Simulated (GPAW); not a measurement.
# Calculated records

## zinc-blende (ZnS)₁₋ₓ(CdS)ₓ at x = 0: the S K absorption edge

The structure is cubic, space group F-43m (No. 216). The conventional cell has a = 5.410 Å, b = 5.410 Å, c = 5.410 Å, α = 90.00°, β = 90.00°, γ = 90.00°. Nearest to Zn lie 4 S at 2.34 Å. Nearest to S lie 4 Zn at 2.34 Å. 16-atom zinc-blende cell, 0 of 8 Zn sites taken by Cd at random, lattice constants typed for the ends and interpolated (Vegard). Farther neighbours and most contacts between anions are not listed.

* method: X-ray absorption from dipole matrix elements to empty bands, plane-wave PAW PBE (and 1 further level or step)
* program: GPAW 26.7.0
* settings of one run: absorber element S, edge K, core hole XCH, cutoff 400 eV, 3×3×3 k-mesh, smearing width 0.04 eV, charge keyword -1 e, hole distance 7.651 Å, k mesh spectrum 4×4×4, empty bands 162, core width tabulated 0.59 eV
* cost: 5 runs, 8.3 min in all on 4 MPI ranks of Arm Neoverse V1, shared host (the runs of this entry)
* absorber and edge: S K, atom 2 of the ground-state input (counted from 1)
* surroundings: 4 Zn at 2.34 Å (tetrahedral)
* highest intensity below 16 eV: 2.7 eV above the zero, height 1.96
* photon energy of the zero, with the added terms: 2467.7 eV (raw 2484.6 eV; uncertain by a few eV)

The S K edge of atom 2, with 4 Zn at 2.34 Å (tetrahedral), has its highest intensity of the first 16 eV at 2.7 eV above the zero, near 2470 eV in photon energy (uncertain by a few eV), 2.0 times the mean level of the first 20 eV (Gaussian full width 0.9 eV up to 4 eV, rising linearly to 3.5 eV at 25 eV). The mesh is coarse (0.25 Å⁻¹ between points), so small maxima may be mesh ripples.

[Hosts, paths, dates, database ids (printed as entryN), source tags and the programs' standing remarks are cut or masked in the printed files.]

[Lists of maxima count a maximum above −3 eV only where it reaches 4 % of the highest in the window and stands out from its surroundings by 2 % of it (1.5 % where it reaches 55 %); shoulders and weaker maxima are passed over, and of the rest the first, up to two pre-edge ones and the few strongest are named.]
